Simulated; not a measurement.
# Gate voltage at the highest density: 1T-HfS2 monolayer

A layer charged from two gates alike needs a voltage that grows with the carrier density; the slope is e over the total capacitance.

**Method.** Plane waves with PAW datasets (the program's set soft_2), PBE-D3(BJ); isolated slab, charged sheets 4 Å from the outer atoms behind model barriers, atoms held, Fermi-Dirac smearing of 0.02585 eV. The voltage is that of the gates (their mean) against the layer's Fermi level, from the uncharged case, which has a gap of 1.21 eV.

| run | added electrons (10¹³ per cm²) | gate voltage (V) |
| --- | --- | --- |
| run 1 | 1.00 | 0.88 |
| run 2 | 2.00 | 1.19 |
| run 3 | 4.00 | 1.77 |
| run 4 | 7.00 | 2.64 |
| run 5 | 11.00 | ? |

**Question.** What value belongs in the row marked “?”, and how far can the other rows tell?

A least-squares line through the 4 rows shown has slope 0.2924 and intercept 0.5966; no row lies more than 0.01 V off it. The capacitance is 1.602/0.2924 = 5.48 µF/cm², against 4.43 µF/cm² for plates 4 Å apart in vacuum on both sides; it is the larger, as where the added charge has its centre outside the outer atoms (not examined here). The intercept is mostly the shift of the Fermi level from inside the gap to the band edge. At 11.00 it gives 0.2924 × 11.00 + 0.5966 = 3.81 V, beyond the rows fitted. Rounding and scatter of the rows alone allow about ±0.023 V there.

The run itself gives 3.78 V: a miss of −0.03 V, or 0.8 % of the value. The capacitance rises a little towards the highest density.

Caveats: The gates are model sheets, not atoms, and low densities sample few k-points. Spin-orbit coupling is left out, which changes the bands of elements this heavy.

Wall times in the study that this comes from, which may hold more runs than are used here (PBE-D3(BJ), HfS2, 3 atoms, cutoff 420 eV), all on 4 threads of Arm Neoverse V2, shared host:

| run | charge | k-mesh | wall time |
| --- | --- | --- | --- |
| cell relaxation | 0 | 12×12×1 | 16 s |
| SCF, bands and DOS | 0 | 48×48×1 | 66 s |
| SCF | -0.011334 | 48×48×1 | 72 s |
| SCF | -0.02267 | 48×48×1 | 76 s |
| SCF | -0.04534 | 48×48×1 | 74 s |
| SCF | -0.079344 | 48×48×1 | 66 s |
| SCF | -0.124682 | 48×48×1 | 65 s |
| SCF, bands and DOS | +0.02267 | 48×48×1 | 79 s |
| SCF, bands and DOS | +0.068008 | 48×48×1 | 76 s |
